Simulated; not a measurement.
# Relaxing random alloy of the zinc-blende GaP-InP line, x = 0.25 (64 atoms)

Wanted: the relaxed structure of random alloy of the zinc-blende GaP-InP line, x = 0.25 (64 atoms) and its electronic structure.

Main program and level: unnamed code; Kohn-Sham DFT, PBE, PAW (set soft_2), plane waves.

## 1. The starting structure

The cell holds 64 atoms: 24 Ga, 32 P and 8 In. Cell: a = 11.245 Å, b = 11.245 Å, c = 11.245 Å, α = 90.0°, β = 90.0°, γ = 90.0°. It derives from GaP (zinc-blende GaP-InP) and InP, repeated 2×2×2. Zinc-blende GaP-InP: 64 atoms, 8 of 32 Ga sites given to In at random, cell and internal coordinates interpolated linearly between the end members (Vegard's rule); not relaxed, displaced by a Gaussian of 0.02 Å. Lattice constants are starting values near those of PBE.

Limits known from the start: The host structure and its lattice constant were typed by rule, without a check against the phase diagram. Only the Γ point is sampled in the main run, in a cell whose shortest periodic width is 11 Å.

## 2. Single point at the start

A single point comes first, to see the forces before anything moves.

input.yaml reads:

```yaml
crystal:
  lattice:
    - [11.245, 0.0, 0.0]
    - [0.0, 11.245, 0.0]
    - [0.0, 0.0, 11.245]
  atoms:
    - { symbol: Ga, position: [0.00289, 0.99891, 0.99906] }
    - { symbol: P, position: [0.12309, 0.12654, 0.12091] }
    - { symbol: Ga, position: [0.0031, 0.24865, 0.25057] }
    - { symbol: P, position: [0.12456, 0.3776, 0.37134] }
    - { symbol: Ga, position: [0.24943, 0.99932, 0.25202] }
    - { symbol: P, position: [0.37304, 0.12469, 0.37344] }
    - { symbol: Ga, position: [0.25008, 0.25104, 0.99804] }
    - { symbol: P, position: [0.37704, 0.3766, 0.12589] }
    - { symbol: In, position: [0.0016, 0.99878, 0.49978] }
    - { symbol: P, position: [0.12334, 0.12452, 0.62594] }
    - { symbol: Ga, position: [0.99877, 0.24929, 0.74878] }
    - { symbol: P, position: [0.1235, 0.37381, 0.87498] }
    - { symbol: Ga, position: [0.24801, 0.00042, 0.75295] }
    - { symbol: P, position: [0.37632, 0.12466, 0.87342] }
    - { symbol: Ga, position: [0.24867, 0.25301, 0.50009] }
    - { symbol: P, position: [0.37387, 0.37534, 0.62874] }
    - { symbol: Ga, position: [0.00021, 0.5011, 0.00053] }
    - { symbol: P, position: [0.12437, 0.62297, 0.12438] }
    - { symbol: In, position: [0.99963, 0.75104, 0.25149] }
    - { symbol: P, position: [0.12666, 0.87551, 0.37657] }
    - { symbol: Ga, position: [0.24866, 0.50223, 0.25091] }
    - { symbol: P, position: [0.37447, 0.62587, 0.37487] }
    - { symbol: Ga, position: [0.25201, 0.7527, 0.00389] }
    - { symbol: P, position: [0.37252, 0.87243, 0.1241] }
    - { symbol: In, position: [0.00028, 0.50156, 0.50056] }
    - { symbol: P, position: [0.1214, 0.62446, 0.62647] }
    - { symbol: In, position: [0.00041, 0.75136, 0.7496] }
    - { symbol: P, position: [0.12464, 0.87533, 0.87573] }
    - { symbol: Ga, position: [0.25035, 0.50021, 0.74881] }
    - { symbol: P, position: [0.37567, 0.62522, 0.87701] }
    - { symbol: In, position: [0.25213, 0.75033, 0.49933] }
    - { symbol: P, position: [0.37386, 0.87575, 0.62514] }
    - { symbol: Ga, position: [0.49939, 8.0e-05, 0.9989] }
    - { symbol: P, position: [0.62624, 0.1242, 0.12718] }
    - { symbol: Ga, position: [0.50072, 0.25106, 0.24805] }
    - { symbol: P, position: [0.6253, 0.37632, 0.3733] }
    - { symbol: Ga, position: [0.74953, 6.0e-05, 0.24756] }
    - { symbol: P, position: [0.87556, 0.1265, 0.37347] }
    - { symbol: Ga, position: [0.75062, 0.24767, 0.99993] }
    - { symbol: P, position: [0.87213, 0.37699, 0.12573] }
    - { symbol: Ga, position: [0.49996, 0.99862, 0.50227] }
    - { symbol: P, position: [0.6285, 0.1217, 0.6272] }
    - { symbol: Ga, position: [0.50289, 0.2506, 0.74787] }
    - { symbol: P, position: [0.62654, 0.37468, 0.87393] }
    - { symbol: Ga, position: [0.74781, 0.00098, 0.75141] }
    - { symbol: P, position: [0.87389, 0.12593, 0.87296] }
    - { symbol: Ga, position: [0.75143, 0.25008, 0.49967] }
    - { symbol: P, position: [0.87482, 0.37655, 0.62633] }
    - { symbol: Ga, position: [0.50094, 0.50024, 0.00014] }
    - { symbol: P, position: [0.6261, 0.62541, 0.12621] }
    - { symbol: Ga, position: [0.49945, 0.74567, 0.25185] }
    - { symbol: P, position: [0.62889, 0.87578, 0.37482] }
    - { symbol: In, position: [0.74976, 0.49979, 0.25003] }
    - { symbol: P, position: [0.873, 0.62408, 0.37323] }
    - { symbol: Ga, position: [0.75044, 0.74947, 0.00088] }
    - { symbol: P, position: [0.87469, 0.87675, 0.12538] }
    - { symbol: In, position: [0.5039, 0.49663, 0.49885] }
    - { symbol: P, position: [0.6266, 0.6295, 0.62456] }
    - { symbol: In, position: [0.50008, 0.7496, 0.75237] }
    - { symbol: P, position: [0.62449, 0.87621, 0.87443] }
    - { symbol: Ga, position: [0.74774, 0.50056, 0.75089] }
    - { symbol: P, position: [0.8773, 0.6248, 0.8739] }
    - { symbol: Ga, position: [0.751, 0.75043, 0.5005] }
    - { symbol: P, position: [0.87487, 0.87706, 0.62566] }
kpoints:
  mp_grid: { grid: [1, 1, 1] }
hamiltonian:
  xc: pbe
scf:
  occupations: { method: fermi_dirac, width: 0.025 }
output:
  forces: true
```

Run with:

```
> dft run input.yaml --threads 4 --pin off --max-ram 8192MiB --backend cpu --events-out ev --progress --plain --runs-dir out
```

Numbers of over 12 decimals in the logs are rounded to 6 here.

Output:

```text
Engine: dft, aarch64-unknown-linux-gnu
Pseudopotentials: kind: paw
Pseudopotential: Ga, paw, valence charge 13, recommended cutoff 420 eV (normal), Ga.paw
Pseudopotential: P, paw, valence charge 5, recommended cutoff 420 eV (normal), P.paw
Pseudopotential: In, paw, valence charge 13, recommended cutoff 420 eV (normal), In.paw
[... 5 lines on functional and potentials left out ...]
Crystal: 64 atoms, lattice volume = 1421.931 Å³
Basis set: ecut = 420 eV, 27825 PW (Γ), exchange–correlation on 160×160×160 points (8 copies of the dense FFT grid, shifted against one another)
Bands: 352, of which v1, the nominal top of the filled ones, is band 288 counted from 1 (287 counted from 0)
Symmetry: 1 space group operations
Space group: P1 (ITA 1), of the structure as read, at distance tolerance 1.1e-4 Å
k-points: 1
[... 7 lines on functional and potentials left out ...]
Initial density: superposition of atomic densities (neutral atoms: chi_scale 0, normalization atom), corrected by the library's trained network
Initial wavefunctions: pseudopotential atomic-orbital guess
Functional: x = pbe(κ = 0.804, μ = 0.219515), c = pbe(β = 0.066725)
SCF iter   1: F=—  HF=-159772.997134 eV  |F-HF|=—  |Δ(HF+E_count)|=         —  Δρ=1.48e-3  dr2=2.83e-2  ethr=1.77e-3  ⟨swp⟩=8.0  Hψ=1503  notcnv=0  defer=17
preconditioner: auto → Resta (q_TF=auto, 2.347 Å⁻¹)  ε∞=4.0  [insulator: Δε(μ)=1.077 eV  Ē_g=13.672 eV  σ=0.025 eV  W_gap=1.00  n_scr=304 (ndim 8)  ℏωp=23.6 eV  f_vac=0.019  D(μ)=0.00/eV (n_scr^D=0)  ε∞_Penn≈4.0]
SCF iter   2: F=—  HF=-159772.935558 eV  |F-HF|=—  |Δ(HF+E_count)|=   6.16e-2  Δρ=6.18e-4  dr2=6.84e-3  ethr=4.91e-6  ⟨swp⟩=3.0  Hψ=769  notcnv=0  defer=57
SCF iter   3: F=—  HF=-159772.936687 eV  |F-HF|=—  |Δ(HF+E_count)|=   1.13e-3  Δρ=4.01e-4  dr2=1.40e-3  ethr=1.19e-6  ⟨swp⟩=2.0  Hψ=581  notcnv=0  defer=38
automatic band count: iteration 3 solves 333 bands in place of 352: the levels show a gap, and the empty bands left out lie too high to hold charge; the band table lists the bands solved (type scf.n_extra_bands for more)
SCF iter   4: F=—  HF=-159772.935504 eV  |F-HF|=—  |Δ(HF+E_count)|=   1.18e-3  Δρ=1.27e-4  dr2=1.98e-4  ethr=2.44e-7  ⟨swp⟩=2.0  Hψ=581  notcnv=0  defer=38
SCF iter   5: F=—  HF=-159772.935545 eV  |F-HF|=—  |Δ(HF+E_count)|=   4.10e-5  Δρ=3.82e-5  dr2=2.57e-5  ethr=3.44e-8  ⟨swp⟩=2.0  Hψ=581  notcnv=0  defer=38
SCF iter   6: F=—  HF=-159772.934402 eV  |F-HF|=—  |Δ(HF+E_count)|=   1.14e-3  Δρ=1.84e-5  dr2=3.62e-6  ethr=4.46e-9  ⟨swp⟩=3.0  Hψ=753  notcnv=0  defer=38
SCF iter   7: F=—  HF=-159772.934404 eV  |F-HF|=—  |Δ(HF+E_count)|=   1.76e-6  Δρ=5.67e-6  dr2=5.92e-7  ethr=6.29e-10  ⟨swp⟩=2.0  Hψ=581  notcnv=0  defer=38
SCF iter   8: F=—  HF=-159772.934404 eV  |F-HF|=—  |Δ(HF+E_count)|=   3.37e-7  Δρ=2.73e-6  dr2=8.61e-8  ethr=1.74e-11  ⟨swp⟩=5.0  Hψ=1266  notcnv=0
SCF iter   9: F=-159772.934404 eV  HF=-159772.934404 eV  |F-HF|=7.25e-9  |Δ(HF+E_count)|=   3.61e-8  Δρ=6.98e-7  dr2=7.92e-9  ethr=1.49e-11  ⟨swp⟩=4.0  Hψ=1201  notcnv=0
SCF 1 converged in 9 iterations: F = -159772.934404 eV  dr2 = 7.92e-9
  greatest PAW one-centre occupation: 0.994 electrons in one spin orbital (limit 2), on the Ga atom at site 50 (counted from 0), in its partial waves of l = 2
SCF converged after 9 iterations
Free energy (F): -159772.934404 eV
Harris-Foulkes:  -159772.934404 eV  (|F-HF|=7.25e-9)
Internal energy: -159772.934404 eV  (E = F + TS)
E sigma→0 (E₀):  -159772.934404 eV
Fermi energy:    7.266471 eV
--- Per-component energies (eV) ---
  E_band       = -2008.715927
  E_kinetic    = 6966.873340
  E_local      = -64902.949359  (includes V_loc(G=0)·N_el)
  E_nonlocal   = 14235.824539
  E_hartree    = 29203.522153
  E_xc         = -5334.718340
  E_vxc        = -4113.950956  (∫ρ·V_xc dr)
  E_paw        = -99228.518356  (= ΣΔE_a)
  E_vpaw       = -12601.553014  (= ΣTr[D̂ρ^β])
  E_aug_tail   = -0.002285  (compensation charges beyond the density's cutoff)
  E_ewald      = -40712.966097
  E_smearing   = -0.000000  (= −TS)
  E_closure    = 0.000000  (closes the sum)
  Σ components = -159772.934404   (vs F -159772.934404, Δ=0.00e0)
--- Forces (eV/Å), atoms counted from 1 ---
  atom   1  Ga    -0.44898278     0.22828146    -0.04183144
  atom   2  P      0.36255682    -0.18624654     0.38470809
  atom   3  Ga    -0.37937808     0.18765678    -0.34773144
  atom   4  P      0.87040792    -0.93380845    -0.42637089
  atom   5  Ga    -0.09829910     0.11522534    -0.39920594
  atom   6  P      0.28630010     0.16477088     0.25836532
  atom   7  Ga     0.14530746     0.01301486     0.05780548
  atom   8  P     -0.24406957    -0.04022194    -0.11219256
  atom   9  In    -0.36268342     0.33935242    -0.10386645
  atom  10  P      1.03533282     1.03660269     0.81138454
  atom  11  Ga    -0.00022724     0.08809307     0.10864168
  atom  12  P      0.08050671     0.18776340    -0.10935960
  atom  13  Ga     0.18056498     0.11778770    -0.19733794
  atom  14  P     -0.01745995     0.15815361     0.09012421
[...]
atom  63  Ga     0.15856628     0.10874992    -0.05301273
  atom  64  P     -1.78233273    -0.10768661     0.00845745
  max |Σ_I F_I| component: 1.88e-6 eV/Å
```

Run time: 20 s. Hardware: 4 threads of Arm Neoverse V1, shared host; peak memory 1.7 GiB.

Reading the cycles: dr2 is the Hartree energy of the density residual (eV), the measure of convergence; HF is the Harris–Foulkes estimate of the energy, which meets the free energy F at convergence.

Read from the output:

```yaml
free_energy: -159772.9344 eV
free_energy_per_atom: -2496.4521 eV/atom
scf_cycles: 9
r_m_s_force_component: 0.5674 eV/Å
longest_force: 2.308 eV/Å
fermi_energy: 7.266 eV
```

The r.m.s. force component of 0.57 eV/Å sets the starting point.

Length of the force by element:

| element | coordination | atoms | mean length of the force (eV/Å) | spread | least | most |
| --- | --- | --- | --- | --- | --- | --- |
| Ga | all | 24 | 0.302 | 0.157 | 0.0372 | 0.672 |
| In | all | 8 | 0.404 | 0.195 | 0.147 | 0.798 |
| P | all | 32 | 1.19 | 0.615 | 0.183 | 2.31 |

## 3. Cell and atoms relaxed

The cell is relaxed with the atoms, since the starting lattice needn't suit this functional.

input.yaml, as its differences from that of step 2:

```diff
@@ -15 +15,5 @@
   forces: true
+relax:
+  f_tol: 0.04
+  max_steps: 150
+  cell: {}
```

Output:

```text
[...]
Crystal: 64 atoms, lattice volume = 1421.931 Å³
Basis set: ecut = 420 eV, 27825 PW (Γ), exchange–correlation on 160×160×160 points (8 copies of the dense FFT grid, shifted against one another)
Bands: 352, of which v1, the nominal top of the filled ones, is band 288 counted from 1 (287 counted from 0)
Symmetry: 1 space group operations
[...]
k-points: 1
[...]
SCF iter   1: F=—  HF=-159772.997134 eV  |F-HF|=—  |Δ(HF+E_count)|=         —  Δρ=1.48e-3  dr2=2.83e-2  ethr=1.77e-3  ⟨swp⟩=8.0  Hψ=1503  notcnv=0  defer=17
[...]
SCF iter   9: F=-159772.934404 eV  HF=-159772.934404 eV  |F-HF|=6.81e-9  |Δ(HF+E_count)|=   3.46e-8  Δρ=7.07e-7  dr2=8.16e-9  ethr=1.49e-11  ⟨swp⟩=4.0  Hψ=1220  notcnv=0
SCF 1 converged in 9 iterations: F = -159772.934404 eV  dr2 = 8.16e-9
[...]
relax step   1: F+E_penalty+E_count = -159772.93440432 eV  Δ(F+E_penalty+E_count) = +0.000e0 eV  max|allowed force component| = 2.304e0 eV/Å  Δτ_max = 0.0000 Å  P = +1.051 GPa  Ω = 1421.931 Å³  (9 SCF iters, dr2 threshold 1.00e-7 eV, accepted)
[...]
relax step   2: F+E_penalty+E_count = -159775.71660508 eV  Δ(F+E_penalty+E_count) = -2.782e0 eV  max|allowed force component| = 2.684e-1 eV/Å  Δτ_max = 0.1957 Å  P = -0.651 GPa  Ω = 1437.576 Å³  energy of the carried Pulay correction = -3.654e-3 eV  (7 SCF iters, dr2 threshold 6.40e-6 eV, accepted)
[...]
relax step   3: F+E_penalty+E_count = -159775.80868676 eV  Δ(F+E_penalty+E_count) = -9.208e-2 eV  max|allowed force component| = 4.106e-2 eV/Å  Δτ_max = 0.0458 Å  P = +0.007 GPa  Ω = 1424.356 Å³  energy of the carried Pulay correction = -5.690e-4 eV  (6 SCF iters, dr2 threshold 4.50e-6 eV, accepted)
[...]
relax step   4: F+E_penalty+E_count = -159775.81031805 eV  Δ(F+E_penalty+E_count) = -1.631e-3 eV  max|allowed force component| = 7.319e-3 eV/Å  Δτ_max = 0.0075 Å  P = -0.000 GPa  Ω = 1424.404 Å³  energy of the carried Pulay correction = -5.804e-4 eV  (6 SCF iters, dr2 threshold 1.05e-7 eV, accepted)
[...]
relax step   5: F+E_penalty+E_count = -159775.81031738 eV  Δ(F+E_penalty+E_count) = +6.653e-7 eV  max|allowed force component| = 7.318e-3 eV/Å  Δτ_max = 0.0000 Å  P = +0.000 GPa  Ω = 1424.404 Å³  stress off target by 1.04e-2 GPa  SCF on the basis re-selected at this cell (its energy is not comparable with the rows above)  (5 SCF iters)
basis re-selected at this cell: Δ(F+E_penalty+E_count) = +6.653e-7 eV, ΔP = +0.000 GPa vs the last step (what re-selecting the basis moved, of the pressure what is left beyond the Pulay correction that the steps carried, after the strain that the cell walked since its last selection, [...]
SCF converged after 5 iterations
Free energy (F): -159775.810317 eV
[...]
Internal energy: -159775.810317 eV  (E = F + TS)
E sigma→0 (E₀):  -159775.810317 eV
Fermi energy:    7.231545 eV
[...]
--- Forces (eV/Å), atoms counted from 1 ---
  atom   1  Ga    -0.00403587    -0.00360018     0.00117879
  atom   2  P      0.00390724     0.00116846     0.00009437
  atom   3  Ga    -0.00242359     0.00073013     0.00210938
  atom   4  P      0.00209176    -0.00293054    -0.00026604
  atom   5  Ga    -0.00610148    -0.00694742     0.00326864
  atom   6  P      0.00421676     0.00154197    -0.00151020
  atom   7  Ga    -0.00352386     0.00158505    -0.00158427
  atom   8  P      0.00241517    -0.00542430    -0.00169283
  atom   9  In    -0.00130936    -0.00336000     0.00022473
  atom  10  P      0.00254701    -0.00097317    -0.00088205
  atom  11  Ga    -0.00041381     0.00212984    -0.00182077
  atom  12  P      0.00288798    -0.00025554     0.00016878
  atom  13  Ga    -0.00023244    -0.00440540    -0.00292714
  atom  14  P      0.00096371     0.00122676     0.00198466
[...]
atom  63  Ga    -0.00066084    -0.00436217     0.00315574
  atom  64  P     -0.00031189     0.00393643     0.00089447
  max |Σ_I F_I| component: 1.43e-6 eV/Å
--- Stress (GPa, compression-positive) ---
        0.000991       0.003361      -0.005589
        0.003361       0.000993      -0.006295
       -0.005589      -0.006295      -0.001426
  P = ⅓ Tr σ = 0.0002 GPa (0.002 kbar)
--- Relaxed structure (4 steps of the walk, 4 accepted, 1 SCFs on fresh bases) ---
  F+E_penalty+E_count = -159775.81031738 eV   max|allowed force component| = 7.318e-3 eV/Å   (the final SCF, on the basis selected at the relaxed cell)
  cell:  # Å, volume = 1424.4042 Å³
    - [11.247563, -0.000444072, -0.00136945]
    - [-0.000444072, 11.256398, -0.00066363]
    - [-0.00136945, -0.00066363, 11.250591]
  atoms:
    - { symbol: Ga, position: [0.000638625, 1.004181, 0.999752] }
    - { symbol: P, position: [0.126782, 0.125324, 0.123295] }
    - { symbol: Ga, position: [0.00275714, 0.247879, 0.245413] }
    - { symbol: P, position: [0.132702, 0.367157, 0.366949] }
[...]
- { symbol: P, position: [0.861882, 0.877778, 0.627082] }
```

Run time: 80 s. Hardware: 4 threads; peak memory 1.8 GiB.

The steps of the relaxation:

| step | energy less that of the first step (eV) | largest force component (eV/Å) | pressure (GPa) | volume (Å³) |
| --- | --- | --- | --- | --- |
| 1 | 0.0000 | 2.3043 | 1.05 | 1421.93 |
| 2 | -2.7822 | 0.2684 | -0.65 | 1437.58 |
| 3 | -2.8743 | 0.0411 | 0.01 | 1424.36 |
| 4 | -2.8759 | 0.0073 | 0.00 | 1424.40 |
| 5* | -2.8759 | 0.0073 | 0.00 | 1424.40 |

Relaxation steps marked * repeat the geometry before them on a plane-wave basis chosen anew for their cell, so energy and pressure can jump there.

| cell as run | before | after | change |
| --- | --- | --- | --- |
| a (Å) | 11.245 | 11.248 | +0.0 % |
| b (Å) | 11.245 | 11.256 | +0.1 % |
| c (Å) | 11.245 | 11.251 | +0.0 % |
| β (°) | 90.00 | 90.01 | +0.0 % |
| volume (Å³/atom) | 22.22 | 22.26 | +0.2 % |

The atoms that moved most (Å, as changes of fractional coordinates times the final cell):

| atom | dx | dy | dz | length |
| --- | --- | --- | --- | --- |
| P36 | -0.010 | -0.191 | 0.006 | 0.191 |
| P22 | 0.032 | -0.027 | -0.186 | 0.191 |
| P62 | -0.108 | -0.088 | 0.129 | 0.190 |
| P32 | 0.032 | 0.178 | 0.020 | 0.182 |
| P26 | 0.145 | -0.073 | 0.079 | 0.181 |
| P40 | 0.115 | -0.104 | -0.091 | 0.180 |
| P48 | -0.081 | -0.130 | 0.078 | 0.172 |
| P20 | 0.058 | 0.109 | -0.115 | 0.168 |

The relaxation changed the energy by -44.9 meV/atom, and atoms moved by 0.11 Å r.m.s., 0.19 Å at most.

## 4. Distances and neighbours after relaxation

Bonds before and after, by the cutoffs listed below:

| pair | bonds before | bonds after | mean before (Å) | mean after (Å) | spread before (Å) | spread after (Å) |
| --- | --- | --- | --- | --- | --- | --- |
| P-Ga | 96 | 96 | 2.435 | 2.403 | 0.027 | 0.015 |
| P-In | 32 | 32 | 2.435 | 2.543 | 0.026 | 0.011 |

Density 4.18 g/cm³, 22.26 Å³ an atom.

g(r), total and by pair (bins of 0.2 Å):

| r (Å) | total | P-P | P-Ga | P-In | Ga-Ga | Ga-In | In-In |
| --- | --- | --- | --- | --- | --- | --- | --- |
| 2.30 | 1.92 | 0.00 | 5.10 | 0.00 | 0.00 | 0.00 | 0.00 |
| 2.50 | 4.06 | 0.00 | 7.15 | 11.05 | 0.00 | 0.00 | 0.00 |
| 2.70 | 0.00 | 0.00 | 0.00 | 0.00 | 0.00 | 0.00 | 0.00 |
| 2.90 | 0.00 | 0.00 | 0.00 | 0.00 | 0.00 | 0.00 | 0.00 |
| 3.10 | 0.00 | 0.00 | 0.00 | 0.00 | 0.00 | 0.00 | 0.00 |
| 3.30 | 0.00 | 0.00 | 0.00 | 0.00 | 0.00 | 0.00 | 0.00 |
| 3.50 | 0.00 | 0.00 | 0.00 | 0.00 | 0.00 | 0.00 | 0.00 |
| 3.70 | 0.10 | 0.39 | 0.00 | 0.00 | 0.00 | 0.00 | 0.00 |
| 3.90 | 4.69 | 9.49 | 0.00 | 0.00 | 11.81 | 6.40 | 3.37 |
| 4.10 | 1.67 | 2.51 | 0.00 | 0.00 | 2.06 | 6.15 | 11.73 |
| 4.30 | 0.26 | 1.05 | 0.00 | 0.00 | 0.00 | 0.00 | 0.00 |
| 4.50 | 1.21 | 0.00 | 2.61 | 1.82 | 0.00 | 0.00 | 0.00 |
| 4.70 | 3.29 | 0.00 | 6.46 | 6.94 | 0.00 | 0.00 | 0.00 |
| 4.90 | 0.39 | 0.00 | 0.72 | 0.94 | 0.00 | 0.00 | 0.00 |
| 5.10 | 0.00 | 0.00 | 0.00 | 0.00 | 0.00 | 0.00 | 0.00 |
| 5.30 | 0.02 | 0.08 | 0.00 | 0.00 | 0.00 | 0.00 | 0.00 |
| 5.50 | 0.67 | 1.38 | 0.00 | 0.00 | 1.34 | 1.15 | 1.75 |
| 5.70 | 0.93 | 1.64 | 0.00 | 0.00 | 2.15 | 1.84 | 2.73 |
| 5.90 | 0.34 | 0.26 | 0.67 | 0.19 | 0.00 | 0.00 | 0.00 |
| 6.10 | 1.96 | 0.00 | 3.98 | 3.67 | 0.00 | 0.00 | 0.00 |
| 6.30 | 0.60 | 0.00 | 1.03 | 1.73 | 0.00 | 0.00 | 0.00 |
| 6.50 | 0.00 | 0.00 | 0.00 | 0.00 | 0.00 | 0.00 | 0.00 |
| 6.70 | 0.66 | 2.15 | 0.00 | 0.00 | 0.77 | 0.13 | 0.00 |
| 6.90 | 3.33 | 5.39 | 0.00 | 0.00 | 7.55 | 8.78 | 5.92 |
| 7.10 | 0.85 | 1.37 | 0.82 | 0.48 | 0.32 | 1.01 | 0.00 |
| 7.30 | 1.89 | 0.04 | 3.74 | 3.79 | 0.00 | 0.00 | 0.00 |
| 7.50 | 0.41 | 0.00 | 0.74 | 1.04 | 0.00 | 0.00 | 0.00 |
| 7.70 | 0.11 | 0.39 | 0.00 | 0.00 | 0.07 | 0.00 | 0.00 |

Bonds by pair of elements; cutoffs follow the first minimum of g(r), held within bounds set by covalent radii, and pairs that aren't listed don't count as bonded:

| pair A-B | cutoff (Å) | bonds | mean length (Å) | spread (Å) | shortest (Å) | B about A | A about B |
| --- | --- | --- | --- | --- | --- | --- | --- |
| P-Ga | 2.83 | 96 | 2.40 | 0.015 | 2.36 | 3 | 4 |
| P-In | 2.98 | 32 | 2.54 | 0.011 | 2.52 | 1 | 4 |

How many atoms have how many bonded neighbours:

| element | mean | 4 |
| --- | --- | --- |
| Ga | 4 | 24 |
| In | 4 | 8 |
| P | 4 | 32 |

Bond angles (no mean is given where the spread exceeds 20°):

| angle | count | mean (°) | spread (°) |
| --- | --- | --- | --- |
| P-Ga-P | 144 | 110 | 2.3 |
| Ga-P-Ga | 110 | 111 | 2 |
| Ga-P-In | 68 | 108 | 2.3 |
| P-In-P | 48 | 110 | 2.2 |
| In-P-In | 14 | 106 | 1.6 |

Rings of the network by King's shortest-path rule, up to 12 atoms, one path for each pair of neighbours; H, halogens, alkali and alkaline-earth atoms are left out, and the last column divides by all other atoms, bonded or not:

| ring size (atoms) | rings | per network atom |
| --- | --- | --- |
| 6 | 128 | 2 |

First main peaks of g(r), for some of the pairs, lie near 3.93 Å (P-P), 2.40 Å (P-Ga), 2.53 Å (P-In), 3.95 Å (Ga-Ga), 4.00 Å (Ga-In) and 4.05 Å (In-In). By these cutoffs all Ga atoms have 4, all In atoms have 4 and all P atoms have 4 bonded neighbours. The P-Ga-P angle averages 110° with a spread of 2°. All rings counted have 6 atoms.

(Continued in part 2 of 3.)

[Logs are printed without paths, hosts, clocks, repeated set-up lines and the standing remarks that a program may print on its own settings, such as how far it seeks lower states.]

[Hosts, paths, dates, database ids (printed as entryN), source tags and the programs' standing remarks are cut or masked in the printed files.]
